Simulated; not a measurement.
# ZrCdS3 (model cell, started as cubic perovskite with Zr in the octahedra): phonon inputs changed, part 2 of 2

Which inputs matter for the phonons of ZrCdS3 (model cell, started as cubic perovskite with Zr in the octahedra), and which break the run?

DFT PBEsol, scalar-relativistic, plane waves, PAW; PAW set soft_1.

So far, highest frequency on the path or at a solved wavevector (cm⁻¹): step 3 (the dispersion) 467.

The structure was built from a prototype and need not be the compound's stable phase.

**5. Test: shifted k mesh**

The change under test: shifted k mesh. A shifted mesh samples other points and can lower the symmetry.

This step: DFT PBEsol, scalar-relativistic, plane waves, PAW; PAW set soft_1.

Contents of input.yaml:

```yaml
crystal:
  lattice:
    - [4.9204475525, 0.0, 0.0]
    - [0.0, 4.9204475525, 0.0]
    - [0.0, 0.0, 4.9204475525]
  atoms:
    - { symbol: Cd, position: [0.0, 0.0, 0.0] }
    - { symbol: Zr, position: [0.5, 0.5, 0.5] }
    - { symbol: S, position: [0.5, 0.5, 0.0] }
    - { symbol: S, position: [0.5, 0.0, 0.5] }
    - { symbol: S, position: [0.0, 0.5, 0.5] }
kpoints:
  mp_grid: { grid: [8, 8, 8], shift: [0.5, 0.5, 0.5] }
hamiltonian:
  xc: pbesol
  pseudopotentials: { kind: paw, paw: { folder: soft_1 }, xc_functional: pbe }
scf:
  occupations: { method: methfessel_paxton, width: 0.2 }
output:
  eigenvalues: true
phonons:
  method: dfpt
  qmesh: [2, 2, 2]
  temperatures: { t_max: 1000, t_step: 50 }
  qpath:
    path:
      - [[0.0, 0.0, 0.0], [0.0, 0.5, 0.0], [0.5, 0.5, 0.0], [0.0, 0.0, 0.0], [0.5, 0.5, 0.5], [0.0, 0.5, 0.0]]
      - [[0.5, 0.5, 0.5], [0.5, 0.5, 0.0]]
    npoints: 10
```

Command:

```
dft run input.yaml --threads 8 --pin off --max-ram 16384MiB --backend cpu --events-out ev --progress --plain --runs-dir out
```

Numbers of over 12 decimals in the logs are rounded to 6 here.

The log of the run:

```text
[...]
Crystal: 5 atoms, lattice volume = 119.128 Å³
Basis set: ecut = 420 eV, 2325 PW (Γ), exchange–correlation on 72×72×72 points (8 copies of the dense FFT grid, shifted against one another)
Bands: 30, of which v1, the nominal top of the filled ones, is band 25 counted from 1 (24 counted from 0)
Symmetry: 48 space group operations
k-points: 20 of 512
[...]
SCF iter   1: F=—  HF=-14971.444533 eV  |F-HF|=—  |Δ(HF+E_count)|=         —  Δρ=3.92e-2  dr2=4.10e0  ethr=3.10e-3  ⟨swp⟩=6.1  Hψ=2665  notcnv=0
[...]
SCF iter  11: F=-14970.363083 eV  HF=-14970.363083 eV  |F-HF|=7.28e-12  |Δ(HF+E_count)|=  1.24e-10  S|Δr|=    0.00e0  Δρ=7.16e-8  dr2=4.94e-12  ethr=1.00e-12  ⟨swp⟩=6.8  Hψ=3498  notcnv=0
SCF 1 converged in 11 iterations: F = -14970.363083 eV  dr2 = 4.94e-12
[...]
k-points: 35 of 512
[...]
SCF iter   8: F=-14970.366091 eV  HF=-14970.366091 eV  |F-HF|=3.64e-12  |Δ(HF+E_count)|=  1.09e-11  S|Δr|=    0.00e0  Δρ=4.65e-8  dr2=3.72e-12  ethr=1.00e-12  ⟨swp⟩=3.3  Hψ=2744  notcnv=0
SCF 2 converged in 8 iterations: F = -14970.366091 eV  dr2 = 3.72e-12
[...]
SCF converged after 11 iterations
[...]
Free energy (F): -14970.363083 eV
[...]
Internal energy: -14970.367933 eV  (E = F + TS)
E sigma→0 (E₀):  -14970.364295 eV
Entropy (-TS):   0.004850 eV (0.970 meV/atom)
Fermi energy:    7.049568 eV
Step filling:    the computed levels leave a gap of 0.0931 eV = 0.5 smearing widths at the electron count; against every level under it full and every level over it empty, smearing changes F+E_penalty+E_count by +5.058 meV and its σ→0 estimate by +3.845 meV
[...]
--- Band table (eV; the first three rows and the last of 20) ---
  k-point 0: bands = [... 21 lower, 5.9014, 6.1394, 6.5549, 6.5549, 6.6317, 8.1191, 8.1191, 8.1192, ... 1 higher]
  k-point 1: bands = [... 21 lower, 5.6752, 6.1142, 6.2916, 6.5040, 6.9506, 8.1346, 8.7951, 8.8245, ... 1 higher]
  k-point 2: bands = [... 21 lower, 5.2335, 6.0006, 6.2717, 6.5177, 7.6168, 8.1581, 9.6574, 9.6981, ... 1 higher]
  k-point 19: bands = [... 21 lower, 3.3119, 5.8555, 7.2661, 7.2661, 7.3001, 10.5619, 10.6764, 10.6764, ... 1 higher]
[...]
ASR residual: 1.653e-5 → 0.000e0 eV/Å²; symmetrization residual: 1.716e-5 eV/Å²
  ASR residual per site (eV/Å²): 1.65e-5 7.09e-6 8.34e-6 8.34e-6 8.34e-6
[...]
--- Phonons (arbitrary-q DFPT): 4 irreducible q on the 2×2×2 mesh ---
[...]
interpolated dispersion: 62 rows × 15 modes
[...]
```

The job ended after 66 s (8 threads of AMD EPYC 7B13 (Zen 3), shared host; peak memory 1.1 GiB; 7.6 min of CPU time).

Numbers from this step:

| Quantity | Value |
| --- | --- |
| sum-rule residual before enforcement | 1.65e-5 eV/Å² |
| lowest frequency on the path | -193.0 cm⁻¹ |
| highest frequency on the path or at a solved wavevector | 468.7 cm⁻¹ |
| highest optical mode at the zone centre (no LO-TO term) | 356.6 cm⁻¹ |
| lowest optical zone-centre mode | -142.5 cm⁻¹ |
| lowest mode on the q mesh (acoustic modes at Γ apart) | -193 cm⁻¹ |

Frequencies (cm⁻¹) solved at each irreducible wavevector; negative means imaginary. Frequencies by wavevector, by row:

| q in reciprocal lattice units | star | mode 1 | mode 2 | mode 3 | mode 4 | mode 13 | mode 14 | mode 15 |
| --- | --- | --- | --- | --- | --- | --- | --- | --- |
| 0 0 0 | 1 | -142.5 | -142.5 | -142.5 | -117.5 | 356.6 | 356.6 | 356.6 |
| 0 0 -0.5 | 3 | -133.9 | -118.8 | -118.8 | -72.3 | 361.3 | 361.3 | 415.6 |
| 0 -0.5 -0.5 | 3 | -193 | -101 | -101 | -64.5 | 367.2 | 367.4 | 445.8 |
| -0.5 -0.5 -0.5 | 1 | -188.8 | -188.8 | -188.8 | -65 | 366.8 | 366.8 | 468.7 |

Patterns of degenerate modes are one choice out of their space. Modes at Γ, with each element's share of the kinetic energy (negative means imaginary):

| mode | frequency (cm⁻¹) | symmetry | Cd % | Zr % | S % |
| --- | --- | --- | --- | --- | --- |
| 1 | -142.5 | T2u | 0 | 0 | 100 |
| 2 | -142.5 | T2u | 0 | 0 | 100 |
| 3 | -142.5 | T2u | 0 | 0 | 100 |
| 4 | -117.5 | T1u | 19 | 9 | 72 |
| 5 | -117.5 | T1u | 19 | 9 | 72 |
| 6 | -117.5 | T1u | 19 | 9 | 72 |
| 7 | -56.0 | T1u | 44 | 50 | 7 |
| 8 | -56.0 | T1u | 44 | 50 | 7 |
| 9 | -56.0 | T1u | 44 | 50 | 7 |
| 10 | 0.0 | acoustic | 37 | 30 | 32 |
| 11 | 0.0 | acoustic | 37 | 30 | 32 |
| 12 | 0.0 | acoustic | 37 | 30 | 32 |
| 13 | 356.6 | T1u | 0 | 11 | 89 |
| 14 | 356.6 | T1u | 0 | 11 | 89 |
| 15 | 356.6 | T1u | 0 | 11 | 89 |

With shifted k mesh the modes on the same q mesh, paired by rank, move by up to 17.3 cm⁻¹.

**6. Summary of results**

```
highest optical mode at the zone centre (no LO-TO term), base           : 357 cm⁻¹
lowest optical zone-centre mode, base                                   : -136 cm⁻¹
highest optical mode at the zone centre (no LO-TO term), shifted k mesh : 357 cm⁻¹
lowest optical zone-centre mode, shifted k mesh                         : -142 cm⁻¹
```

In words: With finite displacements in a 3×3×3 supercell the run was refused at the start: a supercell that doesn't divide the k mesh. With shifted k mesh the modes on the same q mesh, paired by rank, move by up to 17.3 cm⁻¹. The base run itself has imaginary modes: it ran to its end, but the structure is not a minimum. With no gap, or one that is small against the smearing, the frequencies hang on the k mesh and the smearing, most of all near Kohn anomalies. The PAW files were made for PBE and serve the other functionals too. A phonon run warned that its eigensolver left some bands unconverged in a pass. The starting cell was built on a prototype and not taken from a measurement, so the phase need not exist. These are harmonic frequencies at zero temperature: anharmonic shifts, linewidths and thermal expansion are left out.

[Logs are printed without paths, hosts, clocks, repeated set-up lines and the standing remarks that a program may print on its own settings, such as how far it seeks lower states.]

[Hosts, paths, dates, database ids (printed as entryN), source tags and the programs' standing remarks are cut or masked in the printed files.]
